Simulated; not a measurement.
# EuCo2As2 (I4/mmm): electron–phonon coupling and resistivity, part 3 of 5

Aim: how strongly do electrons couple to phonons in EuCo2As2 (I4/mmm), and what resistivity does that give?

DFT PBEsol, scalar-relativistic, plane waves, PAW; PAW set soft_1.

So far. Step 3 (Tight relaxation): The largest force is now 8.6e-4 eV/Å and the largest stress component 0.0042 GPa, small enough for phonons. Step 4 (Phonons: q 2×2×2, k 6×6×6): Among the solved wavevectors the lowest mode, translations apart, is 75.3 cm⁻¹, so these are real on this k mesh. The relaxed cell has a = 3.954, c = 10.227 Å (conventional setting).

## (5) Coupling and resistivity: q 2×2×2, k 6×6×6, scattering 12×12×12

The cheapest meshes give a first estimate and the cost of a run.

Input file input.yaml:

```yaml
crystal:
  lattice:
    - [-1.9771615359, 1.9771615359, 5.113586437]
    - [1.9771615359, -1.9771615359, 5.113586437]
    - [1.9771615359, 1.9771615359, -5.113586437]
  atoms:
    - { symbol: Eu, position: [0.0, 0.0, 0.0], spin: 7.3 }
    - { symbol: Co, position: [0.75, 0.25, 0.5], spin: 0.73 }
    - { symbol: Co, position: [0.25, 0.75, 0.5], spin: 0.73 }
    - { symbol: As, position: [0.365400014, 0.365400014, 0.0] }
    - { symbol: As, position: [0.634599986, 0.634599986, 0.0] }
kpoints:
  mp_grid: { grid: [6, 6, 6] }
hamiltonian:
  xc: pbesol
  pseudopotentials: { kind: paw, paw: { folder: soft_1 }, xc_functional: pbe }
scf:
  occupations: { method: gaussian, width: 0.15 }
output:
  eigenvalues: true
  populations: true
magnetization:
  spin_polarized: true
phonons:
  method: dfpt
  qmesh: [2, 2, 2]
  temperatures: { t_max: 1000, t_step: 50 }
  qpath:
    path:
      - [[0.0, 0.0, 0.0], [0.0, 0.0, 0.5], [0.25, 0.25, 0.25], [0.0, 0.5, 0.0], [0.0, 0.0, 0.0], [0.5, 0.5, -0.5], [0.2873743, 0.7126257, -0.2873743]]
      - [[-0.2873743, 0.2873743, 0.2873743], [0.0, 0.0, 0.0]]
      - [[0.0, 0.0, 0.5], [-0.07474861, 0.07474861, 0.5]]
      - [[0.5, 0.5, -0.07474861], [0.5, 0.5, -0.5]]
    npoints: 10
  electrical_resistivity:
    mesh: [12, 12, 12]
    temperatures: [20.0, 50.0, 80.0, 100.0, 150.0, 200.0, 273.0, 300.0, 400.0, 500.0, 600.0, 800.0]
  electron_occupations: "off"
```

Command:

```sh
$ dft run input.yaml --threads 8 --pin off --max-ram 20480MiB --backend cpu --events-out ev --progress --plain --runs-dir out
```

Numbers of over 12 decimals in the logs are rounded to 6 here.

The program printed:

```text
[...]
Crystal: 5 atoms, lattice volume = 79.959 Å³
Basis set: ecut = 420 eV, 1589 PW (Γ), exchange–correlation on 80×80×80 points (8 copies of the dense FFT grid, shifted against one another)
Bands: 54, of which v1, the nominal top of the filled ones, is band 41 counted from 1 (40 counted from 0)
Symmetry: 16 space group operations
[...]
k-points: 30 of 216
[...]
Starting moments: Σ|m| = 8.76 μB on 3 of 5 sites
[...]
SCF 1 converged in 25 iterations: F = -28480.573859 eV  dr2 = 5.95e-8
[...]
SCF iter   9: F=-28480.573859 eV  HF=-28480.573859 eV  |F-HF|=7.28e-12  |Δ(HF+E_count)|=    0.00e0  Δρ=9.29e-8 (↑9.29e-8 ↓2.26e-8)  dr2=9.27e-12  dr2_m=1.47e-12  M=8.208 μB ∫|m|=8.332 μB  ethr=1.00e-12  ⟨swp⟩=4.5  Hψ=13132  notcnv=0
SCF 2 converged in 9 iterations: F = -28480.573859 eV  dr2 = 9.27e-12
[...]
SCF iter   6: F=-28480.573859 eV  HF=-28480.573859 eV  |F-HF|=7.28e-12  |Δ(HF+E_count)|=  3.64e-12  Δρ=9.29e-8 (↑9.29e-8 ↓4.15e-8)  dr2=4.22e-12  dr2_m=2.21e-12  M=8.208 μB ∫|m|=8.332 μB  ethr=1.00e-12  ⟨swp⟩=2.8  Hψ=6479  notcnv=0
SCF 3 converged in 6 iterations: F = -28480.573859 eV  dr2 = 4.22e-12
[...]
SCF iter   9: F=-28480.573859 eV  HF=-28480.573859 eV  |F-HF|=7.28e-12  |Δ(HF+E_count)|=    0.00e0  Δρ=9.30e-8 (↑9.30e-8 ↓2.30e-8)  dr2=9.32e-12  dr2_m=1.47e-12  M=8.208 μB ∫|m|=8.332 μB  ethr=1.00e-12  ⟨swp⟩=2.0  Hψ=8172  notcnv=0
SCF 4 converged in 9 iterations: F = -28480.573859 eV  dr2 = 9.32e-12
[...]
SCF converged after 9 iterations
Magnetization: 8.2083 μB (44.6041 up, 36.3959 down)
Absolute magnetization: 8.3333 μB (∫|ρ↑−ρ↓|, with the PAW one-centre terms)
[...]
Per-site moments (μB) at R_I (Å): [(6.638821, 1.285604), (0.669989, 0.949832), (0.669989, 0.949832), (-0.00240335, 0.949832), (-0.00240335, 0.949832)]
Free energy (F): -28480.573859 eV
[...]
Internal energy: -28480.530448 eV  (E = F + TS)
E sigma→0 (E₀):  -28480.552153 eV
Entropy (-TS):   -0.043411 eV (-8.682 meV/atom)
Fermi energy:    15.761241 eV
[...]
--- Band table (eV; the first three rows and the last of 60) ---
  k-point 0 ↑: bands = [... 37 lower, 15.2225, 15.2225, 15.2472, 15.3700, 15.4160, 15.4633, 15.4757, 15.4757, ... 9 higher]
  k-point 1 ↑: bands = [... 37 lower, 15.2074, 15.2693, 15.3087, 15.3951, 15.4377, 15.4587, 15.4663, 15.4963, ... 9 higher]
  k-point 2 ↑: bands = [... 37 lower, 15.3008, 15.3370, 15.3481, 15.3704, 15.4050, 15.4371, 15.4523, 15.4596, ... 9 higher]
  k-point 29 ↓: bands = [... 37 lower, 16.7297, 17.1172, 18.4871, 18.4871, 18.8853, 19.2507, 19.5579, 19.5579, ... 9 higher]
[...]
ASR residual: 1.022e-4 → 0.000e0 eV/Å²; symmetrization residual: 9.981e-8 eV/Å²
  ASR residual per site (eV/Å²): 1.02e-4 1.75e-5 1.75e-5 4.04e-6 4.04e-6
[...]
--- Phonons (arbitrary-q DFPT): 4 irreducible q on the 2×2×2 mesh ---
[...]
interpolated dispersion: 94 rows × 15 modes
[...]
--- Electrical resistivity: potentials and phonons of a 2×2×2 supercell ---
  scattering by harmonic phonons alone, with no dipole-dipole term; scattering by other electrons, impurities, surfaces and spin disorder is left out, and so is spin–orbit coupling
  the resistivity is that of a variational response, whose dependence on the energy is improved iteratively
  at the Fermi level of each mesh (of a tensor a third of its trace):
           mesh   spin    states/(eV spin)  plasma energy (eV)         λ      λ_tr    ħω_log (meV)
       12×12×12     up              2.5787              2.5788    0.2489    0.2862          16.012
       12×12×12   down              1.2815              2.2917    0.2929    0.3032          16.448
          6×6×6     up              2.2737              2.6500    0.2056    0.2778          16.004
          6×6×6   down              1.2071              2.2075    0.2721    0.2833          16.502
          3×3×3     up              3.4191              2.3037    0.2739    0.4176          16.165
          3×3×3   down              1.2156              2.4363    0.2621    0.3043          16.383
  resistivity on the deck's mesh, µΩ·cm:
     T (K)       trace/3  mesh converged            xx            yy            zz    lowest order   relaxation time
     20.00     4.1684e-2              no     4.7723e-2     4.7723e-2     2.9607e-2       8.2701e-2         5.3525e-2
     50.00      1.5495e0              no      1.8515e0      1.8515e0     9.4564e-1        2.0192e0          1.5277e0
     80.00      4.6008e0              no      5.5411e0      5.5411e0      2.7202e0        5.3047e0          4.4084e0
    100.00      6.8741e0              no      8.2935e0      8.2935e0      4.0352e0        7.7016e0          6.5661e0
    150.00      1.2601e1              no      1.5229e1      1.5229e1      7.3455e0        1.3743e1          1.2024e1
    200.00      1.8104e1              no      2.1889e1      2.1889e1      1.0534e1        1.9612e1          1.7278e1
    273.00      2.5766e1              no      3.1153e1      3.1153e1      1.4993e1        2.7871e1          2.4594e1
    300.00      2.8518e1              no      3.4477e1      3.4477e1      1.6599e1        3.0852e1          2.7221e1
    400.00      3.8423e1              no      4.6427e1      4.6427e1      2.2414e1        4.1629e1          3.6668e1
    500.00      4.7970e1              no      5.7915e1      5.7915e1      2.8081e1        5.2064e1          4.5763e1
    600.00      5.7255e1              no      6.9048e1      6.9048e1      3.3669e1        6.2255e1          5.4590e1
    800.00      7.5373e1              no      9.0619e1      9.0619e1      4.4879e1        8.2408e1          7.1787e1
  mean free path at 20 K (of a tensor a third of its trace): 4286 nm by what each carries, 3477 by the Fermi surface alone
  Hall coefficient in a weak field at 20 K (a third of the trace): 1.256e-10 m³/C (as a tensor it moves by 3.6 % between the two finest meshes); by each state's relaxation time: 1.528e-10 m³/C; by a constant relaxation time: 1.299e-10 m³/C
[...]
the resistivity times a path that all electrons share, by the Fermi surface of the deck's mesh alone (a third of the trace): 1.463e-15 Ω·m²
  not converged in the mesh (λ; λ_tr; the resistivity at 20 K by 9.88 %; the resistivity at 50 K by 6.56 %; the resistivity at 80 K by 6.06 %; the resistivity at 100 K by 5.80 %; the resistivity at 150 K by 5.29 %; the resistivity at 200 K by 4.87 %; the resistivity at 273 K by 4.36 %; the resistivity at 300 K by 4.19 %; the resistivity at 400 K by 3.66 %; the resistivity at 500 K by 3.23 %; the resistivity at 600 K  [...]
  vibrations of 8 cells: unjudged by the run; compare a larger repeat
  the changes of the potential over all sites missed a rigid shift's by 0.00 % (the site terms' by 0.06 %)
  between the force constants' wavevectors the phonons are obtained by Fourier interpolation alone: phonons.electron_occupations is off
--- Löwdin populations: 5 sites ---
  site symbol       q [e]    m [muB]
     0     Eu     17.3172     6.8772
     1     Co     16.4907     0.6674
     2     Co     16.4907     0.6674
     3     As     15.1133     0.0097
     4     As     15.1133     0.0097
  spilling = 0.005862 (of n_electrons = 81.000000)
```

The job ended after 13 min (8 threads of Arm Neoverse V1, shared host; peak memory 8 GiB; 1.6 h of CPU time).

This step gave:

- resistivity at 300 K: 28.52 μΩ cm, mean of the axes
- resistivity times mean free path: 17.12, 17.12, 9.646 × 10⁻¹⁶ Ω m² (xx, yy, zz)
- coupling constant λ, spin up: 0.2489
- coupling constant λ, spin down: 0.2929
- log mean phonon energy ħω_log, spin up: 16.01 meV
- log mean phonon energy ħω_log, spin down: 16.45 meV
- density of states at the Fermi level, spin up: 2.579 states/eV a spin and cell
- density of states at the Fermi level, spin down: 1.281 states/eV a spin and cell
- transport coupling constant λ_tr, spin up: 0.3082, 0.3082, 0.2421 (xx, yy, zz)
- transport coupling constant λ_tr, spin down: 0.3077, 0.3077, 0.2941 (xx, yy, zz)
- Drude plasma energy, spin up: 2.391, 2.391, 2.918 eV (xx, yy, zz)
- Drude plasma energy, spin down: 1.864, 1.864, 2.968 eV (xx, yy, zz)

Some points of the scattering mesh along the symmetry lines, up to three branches each (those of largest λ), at most 39 rows; the frequencies are those of the scattering step, which can differ from the solved and plainly interpolated ones; single rows converge slowly. Mode couplings:

```
    q1      q2       q3  branch  ħω (meV)     λ_q  half width (meV)
     0       0   0.4167       1     11.28  0.0443            0.0342
     0       0   0.4167       7     17.83  0.0512            0.0986
     0       0   0.4167      15     34.56  0.0326             0.236
0.0833  0.4167   0.0833       1     10.74  0.0289            0.0202
0.0833  0.4167   0.0833       6     13.92  0.0427            0.0501
0.0833  0.4167   0.0833       8     21.68  0.0218             0.062
     0  0.1667        0       1      4.64  0.0305           0.00398
     0  0.1667        0       2      4.69  0.0293           0.00392
     0  0.1667        0       8     16.87  0.0349            0.0602
0.3333  0.3333  -0.3333       7     15.96  0.0367            0.0566
0.3333  0.3333  -0.3333       8     15.96  0.0367            0.0566
0.3333  0.3333  -0.3333      10     25.49   0.033              0.13
   0.5     0.5     -0.5       7     16.06  0.0473            0.0739
   0.5     0.5     -0.5       8     16.06  0.0473            0.0739
   0.5     0.5     -0.5      10     24.78  0.0337             0.126
```

Some states were left unconverged by the eigensolver. By its own test the run is not converged in the mesh. λ = 0.264 and 28.5 μΩ cm at 300 K. By the run's own test λ of one spin channel moves by 17 % between its two finest scattering meshes.

[end of part 3 of 5]

[Logs are printed without paths, hosts, clocks, repeated set-up lines and the standing remarks that a program may print on its own settings, such as how far it seeks lower states.]

[Hosts, paths, dates, database ids (printed as entryN), source tags and the programs' standing remarks are cut or masked in the printed files.]
